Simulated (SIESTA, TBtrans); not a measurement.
# 1 layer of hexagonal BN between Cu(111) leads, 3.2 Å off each face: electron transport, first of a series, part 2 of 3

Aim: the trend of the conductance over a series that starts from 1 layer of hexagonal BN between Cu(111) leads, 3.2 Å off each face. The current runs along the third cell vector; the first and last atoms are layers of the leads.

SIESTA 5.4.2 and TBtrans 5.4.2; PBEsol, numerical atomic orbitals (DZP), PseudoDojo norm-conserving files converted to PSML; Green functions with half-infinite leads (the session's first sound run).

So far. Step 2 (One principal layer of the lead): SIESTA lists orbital radii in bohr. The longest on the lead's atoms, 6.25 bohr, is 3.31 Å, so two such orbitals overlap up to 6.62 Å; the nearest atoms of layers two apart are 8.54 Å apart. The projectors of the pseudopotentials let the Hamiltonian reach a little farther than the overlap. Step 3 (The junction at zero bias, 15 atoms, case layers 1): This run is periodic; the leads' self-energies come in only at the next step.

In doubt: a PseudoDojo file used here is known to give poor structures and forces, which bears on pressures, cells, forces and phonons.

### 4. T(E) at 0 V, 15 atoms, case layers 1

This step: PBEsol, numerical atomic orbitals (DZP), PseudoDojo norm-conserving files converted to PSML; Hamiltonian of the periodic cell between leads' self-energies (TBtrans 5.4.2).

With the Hamiltonian fixed, the transmission follows on an energy grid along the real axis; no further self-consistency is needed.

TBT.fdf

```
TS.Voltage 0 eV
TBT.HS DEV.TSHS
%block TBT.k
  20 0 0 0.0
  0 20 0 0.0
  0 0 1 0.0
%endblock TBT.k
%block TBT.Contour.line
  from -1.02 eV to 1.02 eV
  delta 0.04 eV
  method mid-rule
%endblock TBT.Contour.line
TBT.T.Bulk true
TBT.DOS.Gf true
TBT.T.Eig 0
TBT.Elecs.Eta 0.0001 eV
%include DEV.fdf
```

Command:

```console
OMP_NUM_THREADS=1 mpirun -n 4 tbtrans TBT.fdf > s0.tbt0.out
```

The program printed:

```text
[set-up: chosen lines alone; mixer, timer, moment and ruler lines and repeats of a warning are left out throughout]
                           *  WELCOME TO TBtrans  *
reinit: Reading from file TBT.fdf
reinit: System Label: DEV
tbt: Number of transport k-points = 202
tbt: Electronic temperature (reference)             =  300.0000 K
tbt: No applied bias
tbt:           >> Electrodes <<
tbt: >> Left
tbt:   Chemical shift                               =    0.000000 eV
tbt:   Electronic temperature                       =  300.000000 K
tbt:   Electrode self-energy imaginary Eta          =  0.1000E-03 eV
tbt: >> Right
tbt:   Chemical shift                               =    0.000000 eV
tbt:   Electronic temperature                       =  300.000000 K
tbt:   Electrode self-energy imaginary Eta          =  0.1000E-03 eV
ts:              >> TBtrans contour <<
 Left principal cell is perfect!
 Right principal cell is perfect!
Region (9): [A]-device
  [ 4 -- 12 ]
  [ 1 -- 3 ]
  [ 4 -- 6 ]
  [ 13 -- 15 ]
  [ 10 -- 12 ]
Region (4): [TRI] device region
tbt: [memory] sum of electrode and sparse: 4.736 MB
tbt: Estimated file size of DEV.TBT.nc: 10.857 MB
[...]
Currents (ensure entire Fermi function window):
Left -> Right, V [V] / I [A]:  0.00000     V /  0.00000     A
Left -> Right, V [V] / P [W]:  0.00000     V /  0.00000     W
```

Run time: 56 s. Hardware: 4 MPI ranks of Arm Neoverse V2, shared host; peak memory 0.18 GiB.

Numbers from this step:

* transmission at the Fermi level: 0.04609
* open channels of the lead: 0.8022
* conductance: 0.04605 G₀
* conductance per area: 6.22e13 S/m²

One spin. Transmission against energy, zero at the Fermi level:

energy (eV), transmission and a bar from the least value:
```
   -1.000     0.0391 
   -0.920     0.0395 #
   -0.800     0.0408 ###
   -0.720     0.0416 ####
   -0.600     0.0415 ####
   -0.520     0.0413 ####
   -0.440     0.0425 ######
   -0.320     0.0444 #########
   -0.240     0.0458 ############
   -0.160     0.0469 ##############
   -0.120     0.0470 ##############
   -0.040     0.0454 ###########
    0.000     0.0461 ############
    0.040     0.0466 #############
    0.160     0.0442 #########
    0.240     0.0461 ############
    0.320     0.0483 ################
    0.440     0.0522 #######################
    0.520     0.0552 ############################
    0.560     0.0564 ##############################
    0.600     0.0561 #############################
    0.720     0.0464 #############
    0.800     0.0492 ##################
    0.880     0.0523 #######################
    0.920     0.0470 ##############
    1.000     0.0471 ##############
```

At the mean Fermi level; k in fractions of b1, b2. Transmission by k, the first 40 of 202 rows:

```csv
k1,k2,weight,t
-0.45,-1.98e-17,0.005,0.004117
-0.4,3.68e-18,0.005,0.01659
-0.35,-1.00e-17,0.005,0.02981
-0.3,-6.07e-18,0.005,0.04708
-0.25,-3.05e-18,0.005,0.07299
-0.2,1.84e-18,0.005,0.117
-0.15,-3.04e-18,0.005,0.2028
-0.1,9.21e-19,0.005,0.3319
-0.05,4.61e-19,0.005,4.39e-9
0,0,0.0025,2.72e-8
0.5,6.10e-18,0.0025,7.11e-4
-0.45,0.05,0.005,0.001193
-0.4,0.05,0.005,0.01024
-0.35,0.05,0.005,0.02261
-0.3,0.05,0.005,0.03698
-0.25,0.05,0.005,0.05682
-0.2,0.05,0.005,0.0881
-0.15,0.05,0.005,0.1433
-0.1,0.05,0.005,0.2522
-0.05,0.05,0.005,4.44e-6
0,0.05,0.005,4.39e-9
0.05,0.05,0.005,4.39e-9
0.1,0.05,0.005,4.43e-6
0.15,0.05,0.005,0.2522
0.2,0.05,0.005,0.1433
0.25,0.05,0.005,0.0881
0.3,0.05,0.005,0.05682
0.35,0.05,0.005,0.03698
0.4,0.05,0.005,0.02261
0.45,0.05,0.005,0.01024
0.5,0.05,0.005,0.001193
-0.45,0.1,0.005,1.15e-4
-0.4,0.1,0.005,0.002761
-0.35,0.1,0.005,0.01503
-0.3,0.1,0.005,0.02809
-0.25,0.1,0.005,0.04283
-0.2,0.1,0.005,0.06392
-0.15,0.1,0.005,0.09748
-0.1,0.1,0.005,0.1544
-0.05,0.1,0.005,0.2522
```

Mulliken DOS an atom, one spin over height of the atomic layer and energy from the Fermi level.

Values in states/eV, 22 rows by 8 columns, each cell a mean:
```
0.113 0.130 0.167 0.008 0.169 0.130 0.113 0.103
0.133 0.145 0.173 0.008 0.175 0.145 0.135 0.101
0.159 0.155 0.170 0.007 0.171 0.153 0.163 0.114
0.186 0.155 0.165 0.007 0.166 0.154 0.196 0.169
0.168 0.135 0.163 0.007 0.165 0.137 0.184 0.197
0.123 0.110 0.153 0.006 0.154 0.109 0.130 0.135
0.110 0.104 0.150 0.006 0.151 0.103 0.114 0.125
0.104 0.106 0.151 0.005 0.152 0.105 0.107 0.119
0.107 0.115 0.155 0.005 0.156 0.115 0.109 0.124
0.113 0.130 0.163 0.005 0.165 0.130 0.115 0.125
0.126 0.149 0.172 0.005 0.174 0.150 0.129 0.120
0.153 0.172 0.177 0.005 0.178 0.172 0.156 0.113
0.207 0.192 0.179 0.005 0.178 0.189 0.210 0.145
0.219 0.168 0.163 0.005 0.163 0.169 0.235 0.230
0.146 0.122 0.147 0.005 0.147 0.121 0.155 0.153
0.133 0.117 0.147 0.004 0.146 0.115 0.139 0.143
0.128 0.121 0.151 0.004 0.151 0.120 0.133 0.144
0.130 0.137 0.162 0.004 0.163 0.136 0.133 0.147
0.145 0.172 0.183 0.004 0.185 0.173 0.147 0.149
0.242 0.244 0.205 0.004 0.206 0.242 0.240 0.163
0.233 0.186 0.165 0.004 0.165 0.186 0.241 0.209
0.162 0.140 0.146 0.004 0.145 0.138 0.168 0.156
```
Columns: height of the atomic layer (Å) from 7.36 to 24.3 (not evenly spaced); rows upwards: energy from the Fermi level (eV) from -1 to 1.

One spin. The open channels of the lead by energy, zero at the Fermi level:

```csv
energy (eV),open channels of the lead
-1.000,0.617
-0.920,0.652
-0.880,0.652
-0.800,0.682
-0.720,0.712
-0.640,0.712
-0.600,0.712
-0.520,0.697
-0.440,0.727
-0.360,0.727
-0.320,0.757
-0.240,0.802
-0.160,0.802
-0.120,0.802
-0.040,0.802
0.000,0.802
0.040,0.802
0.120,0.802
0.160,0.787
0.240,0.787
0.320,0.787
0.360,0.787
0.440,0.817
0.520,0.817
0.600,0.877
0.640,0.847
0.720,0.847
0.800,0.847
0.880,0.847
0.920,0.847
1.000,0.832
```

One spin; device region. The density of states, device by energy, zero at the Fermi level; read off at these points:

```csv
energy (eV),"density of states, device (states/eV)"
-1.000,1.06
-0.920,1.21
-0.840,1.81
-0.800,1.64
-0.720,1.22
-0.600,1.01
-0.520,0.941
-0.440,0.961
-0.320,1.03
-0.240,1.43
-0.200,1.44
-0.160,1.36
-0.040,1.12
0.000,1.07
0.040,1.04
0.160,0.940
0.240,0.887
0.320,0.856
0.440,0.903
0.520,0.926
0.600,1.21
0.640,1.28
0.720,1.18
0.800,1.09
0.920,1.00
1.000,0.925
```

The conductance is 0.0460 G0. By hand: With G0 = 2e²/h = 77.48 µS, G = 0.0460 × 77.48 µS = 3.57 µS, a resistance of 280 kΩ a cell. Per area that is a resistance of 0.0161 Ω µm², or 15.2 fΩ m² once the contact resistance of the lead's 0.8021 channels (thermal mean) is taken off. The largest transmission lies at k = (0.00, 0.10), 0.33.

### 5. The junction at zero bias, 16 atoms, case layers 2

This step: PBEsol, numerical atomic orbitals (DZP), PseudoDojo norm-conserving files converted to PSML; periodic run of the junction (SIESTA 5.4.2).

System of this step: 2 layers of hexagonal BN between Cu(111) leads, 3.2 Å off each face. The cell holds 16 atoms: 12 Cu, 2 B and 2 N. Its edges and angles: a = 2.574 Å, b = 2.574 Å, c = 32.847 Å, α = 90.0°, β = 90.0°, γ = 60.0°. Regions: left electrode layer, 3 atoms (3 Cu); scattering region, 10 atoms (6 Cu, 2 B and 2 N); right electrode layer, 3 atoms (3 Cu). The structure's axis is c.

Changed here: layers 2.

DEV.fdf

```
SystemLabel DEV
NumberOfAtoms 16
NumberOfSpecies 3
%block ChemicalSpeciesLabel
  1 29 Cu
  2 5 B
  3 7 N
%endblock ChemicalSpeciesLabel
LatticeConstant 1.0 Ang
%block LatticeVectors
  2.573869 0.000000 0.000000
  1.286934 2.229036 0.000000
  0.000000 0.000000 32.847105
%endblock LatticeVectors
AtomicCoordinatesFormat Ang
%block AtomicCoordinatesAndAtomicSpecies
  0.000000 0.000000 1.050777 1
  1.286934 0.743012 3.152332 1
  2.573869 1.486024 5.253887 1
  0.000000 0.000000 7.355442 1
  1.286934 0.743012 9.456997 1
  2.573869 1.486024 11.558552 1
  2.573869 1.486024 14.758552 2
  0.000000 0.000000 14.758552 3
  0.000000 0.000000 18.088552 2
  2.573869 1.486024 18.088552 3
  0.000000 0.000000 21.288552 1
  1.286934 0.743012 23.390107 1
  2.573869 1.486024 25.491662 1
  0.000000 0.000000 27.593217 1
  1.286934 0.743012 29.694772 1
  2.573869 1.486024 31.796327 1
%endblock AtomicCoordinatesAndAtomicSpecies
XC.Functional GGA
XC.Authors PBEsol
PAO.BasisSize DZP
PAO.EnergyShift 0.01 Ry
PAO.SplitNorm 0.15
Mesh.Cutoff 300 Ry
ElectronicTemperature 300 K
Spin non-polarized
MaxSCFIterations 200
SCF.MustConverge true
SCF.DM.Tolerance 0.0001
SCF.H.Tolerance 0.001 eV
SCF.Mixer.Method Pulay
SCF.Mixer.Weight 0.05
SCF.Mixer.History 10
WriteMullikenPop 1
%block kgrid.MonkhorstPack
  10 0 0 0.0
  0 10 0 0.0
  0 0 2 0.0
%endblock kgrid.MonkhorstPack
%block TS.Elecs
  Left
  Right
%endblock TS.Elecs
%block TS.Elec.Left
  HS ELEC.TSHS
  DM-init bulk
  chemical-potential Left
  semi-inf-direction -A3
  electrode-position 1
  bulk true
  Eta 0.0001 eV
  Out-of-core true
  tbt.Out-of-core false
%endblock TS.Elec.Left
%block TS.Elec.Right
  HS ELEC.TSHS
  DM-init bulk
  chemical-potential Right
  semi-inf-direction +A3
  electrode-position end -1
  bulk true
  Eta 0.0001 eV
  Out-of-core true
  tbt.Out-of-core false
%endblock TS.Elec.Right
%block TS.ChemPots
  Left
  Right
%endblock TS.ChemPots
%block TS.ChemPot.Left
  mu V/2
  contour.eq
    begin
      C-Left
      T-Left
    end
%endblock TS.ChemPot.Left
%block TS.Contour.C-Left
  part circle
  from -130.0 eV + V/2 to -10 kT + V/2
  points 40
  method g-legendre
%endblock TS.Contour.C-Left
%block TS.Contour.T-Left
  part tail
  from prev to inf
  points 10
  method g-fermi
%endblock TS.Contour.T-Left
%block TS.ChemPot.Right
  mu -V/2
  contour.eq
    begin
      C-Right
      T-Right
    end
%endblock TS.ChemPot.Right
%block TS.Contour.C-Right
  part circle
  from -130.0 eV - V/2 to -10 kT - V/2
  points 40
  method g-legendre
%endblock TS.Contour.C-Right
%block TS.Contour.T-Right
  part tail
  from prev to inf
  points 10
  method g-fermi
%endblock TS.Contour.T-Right
TS.Elecs.Neglect.Principal true
TS.Contours.Eq.Pole 2.5 eV
%block TS.Contours.nEq
  neq
%endblock TS.Contours.nEq
%block TS.Contour.nEq.neq
  part line
  from -|V|/2 - 5 kT to |V|/2 + 5 kT
  delta 0.02 eV
  method mid-rule
%endblock TS.Contour.nEq.neq
Diag.ParallelOverK true
SaveElectrostaticPotential true
DM.UseSaveDM true
SolutionMethod diagon
TS.HS.Save true
```

Command:

```console
OMP_NUM_THREADS=1 mpirun -n 4 siesta DEV.fdf > s1.scf0.out
```

The program printed:

```text
[...]
initatomlists: Number of atoms, orbitals, and projectors:     16   280   248
siesta: k-grid: Number of k-points = 116
Attempting to read DM from file... Failed...
InitMesh: MESH = 24 x 24 x 360 = 207360
[...]
iscf     Eharris(eV)        E_KS(eV)     FreeEng(eV)     dDmax    Ef(eV) dHmax(eV)
[...]
scf:   33   -62575.089742   -62575.089742   -62575.098844  0.000078 -2.001220  0.001847
   scf:   34   -62575.089743   -62575.089743   -62575.098844  0.000041 -2.001308  0.001501
   scf:   35   -62575.089743   -62575.089743   -62575.098844  0.000019 -2.001370  0.001193
   scf:   36   -62575.089744   -62575.089744   -62575.098844  0.000085 -2.001375  0.000752
[...]
SCF Convergence by DM+H criterion
max |DM_out - DM_in|         :     0.0000849916
max |H_out - H_in|      (eV) :     0.0007516612
SCF cycle converged after 36 iterations
siesta:         Total =  -62575.089744
siesta:         Fermi =      -2.001375
Job completed
```

Wall time 1.7 min (4 MPI ranks); peak memory 0.88 GiB.

Counted from each run's Fermi level, the end layer's on-site energies lie 0.020 eV from those of the bulk electrode, a small step on average.

### 6. Transmission at zero bias, 16 atoms, case layers 2

This step: PBEsol, numerical atomic orbitals (DZP), PseudoDojo norm-conserving files converted to PSML; Hamiltonian of the periodic cell between leads' self-energies (TBtrans 5.4.2).

TBT.fdf is that of step 4.

Command:

```console
OMP_NUM_THREADS=1 mpirun -n 4 tbtrans TBT.fdf > s1.tbt0.out
```

The program printed:

```text
[set-up: chosen lines alone; mixer, timer, moment and ruler lines and repeats of a warning are left out throughout]
                           *  WELCOME TO TBtrans  *
reinit: Reading from file TBT.fdf
reinit: System Label: DEV
tbt: Number of transport k-points = 202
tbt: Electronic temperature (reference)             =  300.0000 K
tbt: No applied bias
tbt:           >> Electrodes <<
tbt: >> Left
tbt:   Chemical shift                               =    0.000000 eV
tbt:   Electronic temperature                       =  300.000000 K
[...]
tbt:   Electronic temperature                       =  300.000000 K
tbt:   Electrode self-energy imaginary Eta          =  0.1000E-03 eV
ts:              >> TBtrans contour <<
 Left principal cell is perfect!
 Right principal cell is perfect!
Region (10): [A]-device
  [ 4 -- 13 ]
  [ 1 -- 3 ]
  [ 4 -- 6 ]
  [ 14 -- 16 ]
  [ 11 -- 13 ]
Region (5): [TRI] device region
tbt: [memory] sum of electrode and sparse: 5.014 MB
tbt: Estimated file size of DEV.TBT.nc: 11.133 MB
[...]
Currents (ensure entire Fermi function window):
Left -> Right, V [V] / I [A]:  0.00000     V /  0.00000     A
Left -> Right, V [V] / P [W]:  0.00000     V /  0.00000     W
```

It took 57 s on 4 MPI ranks; peak memory 0.19 GiB.

One spin. Table of transmission by energy, zero at the Fermi level:

energy (eV), transmission and a bar from the least value:
```
   -1.000    0.00206 
   -0.920    0.00208 
   -0.800    0.00214 ##
   -0.720    0.00218 ###
   -0.600    0.00216 ###
   -0.520    0.00218 ###
   -0.440    0.00224 #####
   -0.320    0.00235 ########
   -0.240    0.00242 ##########
   -0.160    0.00247 ###########
   -0.040    0.00242 ##########
    0.000    0.00245 ###########
    0.040    0.00247 ###########
    0.160    0.00240 #########
    0.240    0.00254 #############
    0.320    0.00271 ##################
    0.440    0.00298 ##########################
    0.520    0.00313 ##############################
    0.600    0.00293 ########################
    0.720    0.00269 ##################
    0.800    0.00291 ########################
    0.880    0.00300 ##########################
    0.920    0.00269 #################
    1.000    0.00292 ########################
```

The conductance is 0.00244 G0, 0.053 times that of the case layers 1. Per area that is a resistance of 0.303 Ω µm².

### 7. Self-consistent junction, 0 V, 19 atoms, case layers 3

This step: PBEsol, numerical atomic orbitals (DZP), PseudoDojo norm-conserving files converted to PSML; periodic run of the junction (SIESTA 5.4.2).

System of this step: 3 layers of hexagonal BN between Cu(111) leads, 3.2 Å off each face. The cell holds 19 atoms: 13 Cu, 3 B and 3 N. Its edges and angles: a = 2.574 Å, b = 2.574 Å, c = 38.279 Å, α = 90.0°, β = 90.0°, γ = 60.0°. Regions: left electrode layer, 3 atoms (3 Cu); scattering region, 13 atoms (7 Cu, 3 B and 3 N); right electrode layer, 3 atoms (3 Cu). The structure's axis is c.

Changed here: layers 3.

DEV.fdf, as its differences from that of step 5:

```diff
@@ -1,3 +1,3 @@
 SystemLabel DEV
-NumberOfAtoms 16
+NumberOfAtoms 19
 NumberOfSpecies 3
@@ -12,3 +12,3 @@
   1.286934 2.229036 0.000000
-  0.000000 0.000000 32.847105
+  0.000000 0.000000 38.278660
 %endblock LatticeVectors
@@ -26,8 +26,11 @@
   2.573869 1.486024 18.088552 3
-  0.000000 0.000000 21.288552 1
-  1.286934 0.743012 23.390107 1
-  2.573869 1.486024 25.491662 1
-  0.000000 0.000000 27.593217 1
-  1.286934 0.743012 29.694772 1
-  2.573869 1.486024 31.796327 1
+  2.573869 1.486024 21.418552 2
+  0.000000 0.000000 21.418552 3
+  2.573869 1.486024 24.618552 1
+  0.000000 0.000000 26.720107 1
+  1.286934 0.743012 28.821662 1
+  2.573869 1.486024 30.923217 1
+  0.000000 0.000000 33.024772 1
+  1.286934 0.743012 35.126327 1
+  2.573869 1.486024 37.227882 1
 %endblock AtomicCoordinatesAndAtomicSpecies
```

Command:

```console
OMP_NUM_THREADS=1 mpirun -n 4 siesta DEV.fdf > s2.scf0.out
```

The program printed:

```text
[...]
initatomlists: Number of atoms, orbitals, and projectors:     19   325   282
siesta: k-grid: Number of k-points = 116
Attempting to read DM from file... Failed...
InitMesh: MESH = 24 x 24 x 400 = 230400
[...]
iscf     Eharris(eV)        E_KS(eV)     FreeEng(eV)     dDmax    Ef(eV) dHmax(eV)
[...]
scf:   31   -68092.563322   -68092.563322   -68092.572430  0.000061 -2.162226  0.002209
   scf:   32   -68092.563322   -68092.563322   -68092.572430  0.000022 -2.162282  0.002547
   scf:   33   -68092.563323   -68092.563323   -68092.572431  0.000037 -2.162387  0.001784
   scf:   34   -68092.563324   -68092.563323   -68092.572431  0.000040 -2.162499  0.000716
[...]
SCF Convergence by DM+H criterion
max |DM_out - DM_in|         :     0.0000403946
max |H_out - H_in|      (eV) :     0.0007161102
SCF cycle converged after 34 iterations
siesta:         Total =  -68092.563323
siesta:         Fermi =      -2.162499
Job completed
```

The job ended after 2.4 min (4 MPI ranks; peak memory 0.92 GiB).

Counted from each run's Fermi level, the end layer's on-site energies lie 0.0078 eV from those of the bulk electrode, a small step on average.

### 8. Transmission at zero bias, 19 atoms, case layers 3

This step: PBEsol, numerical atomic orbitals (DZP), PseudoDojo norm-conserving files converted to PSML; Hamiltonian of the periodic cell between leads' self-energies (TBtrans 5.4.2).

TBT.fdf is that of step 6.

Command:

```console
OMP_NUM_THREADS=1 mpirun -n 4 tbtrans TBT.fdf > s2.tbt0.out
```

The program printed:

```text
[set-up: chosen lines alone; mixer, timer, moment and ruler lines and repeats of a warning are left out throughout]
                           *  WELCOME TO TBtrans  *
reinit: Reading from file TBT.fdf
reinit: System Label: DEV
tbt: Number of transport k-points = 202
tbt: Electronic temperature (reference)             =  300.0000 K
tbt: No applied bias
tbt:           >> Electrodes <<
tbt: >> Left
tbt:   Chemical shift                               =    0.000000 eV
tbt:   Electronic temperature                       =  300.000000 K
[...]
tbt:   Electronic temperature                       =  300.000000 K
tbt:   Electrode self-energy imaginary Eta          =  0.1000E-03 eV
ts:              >> TBtrans contour <<
 Left principal cell is perfect!
 Right principal cell is perfect!
Region (13): [A]-device
  [ 4 -- 16 ]
  [ 1 -- 3 ]
  [ 4 -- 6 ]
  [ 17 -- 19 ]
  [ 14 -- 16 ]
Region (5): [TRI] device region
tbt: [memory] sum of electrode and sparse: 5.813 MB
tbt: Estimated file size of DEV.TBT.nc: 12.901 MB
[...]
Currents (ensure entire Fermi function window):
Left -> Right, V [V] / I [A]:  0.00000     V /  0.00000     A
Left -> Right, V [V] / P [W]:  0.00000     V /  0.00000     W
```

Wall time 59 s (4 MPI ranks); peak memory 0.21 GiB.

One spin. Table of transmission by energy, zero at the Fermi level:

```csv
energy (eV),transmission
-1.000,1.0e-4
-0.920,1.1e-4
-0.800,1.1e-4
-0.720,1.1e-4
-0.600,1.1e-4
-0.520,1.1e-4
-0.440,1.2e-4
-0.320,1.3e-4
-0.240,1.3e-4
-0.160,1.4e-4
-0.040,1.3e-4
0.000,1.4e-4
0.040,1.4e-4
0.160,1.3e-4
0.240,1.4e-4
0.320,1.6e-4
0.440,1.9e-4
0.520,2.0e-4
0.560,2.0e-4
0.600,1.9e-4
0.720,1.6e-4
0.800,1.8e-4
0.880,1.9e-4
0.920,1.6e-4
1.000,1.8e-4
```

The conductance is 1.4e-4 G0, 0.0029 times that of the case layers 1. Per area that is a resistance of 5.48 Ω µm².

(Part 2 of 3 ends here.)

[Logs are printed without paths, hosts, clocks, repeated set-up lines and the standing remarks that a program may print on its own settings, such as how far it seeks lower states.]

[Hosts, paths, dates, database ids (printed as entryN), source tags and the programs' standing remarks are cut or masked in the printed files.]

[The hand estimate by Mott's formula is printed only where it lies within 25 % of the full integral.]
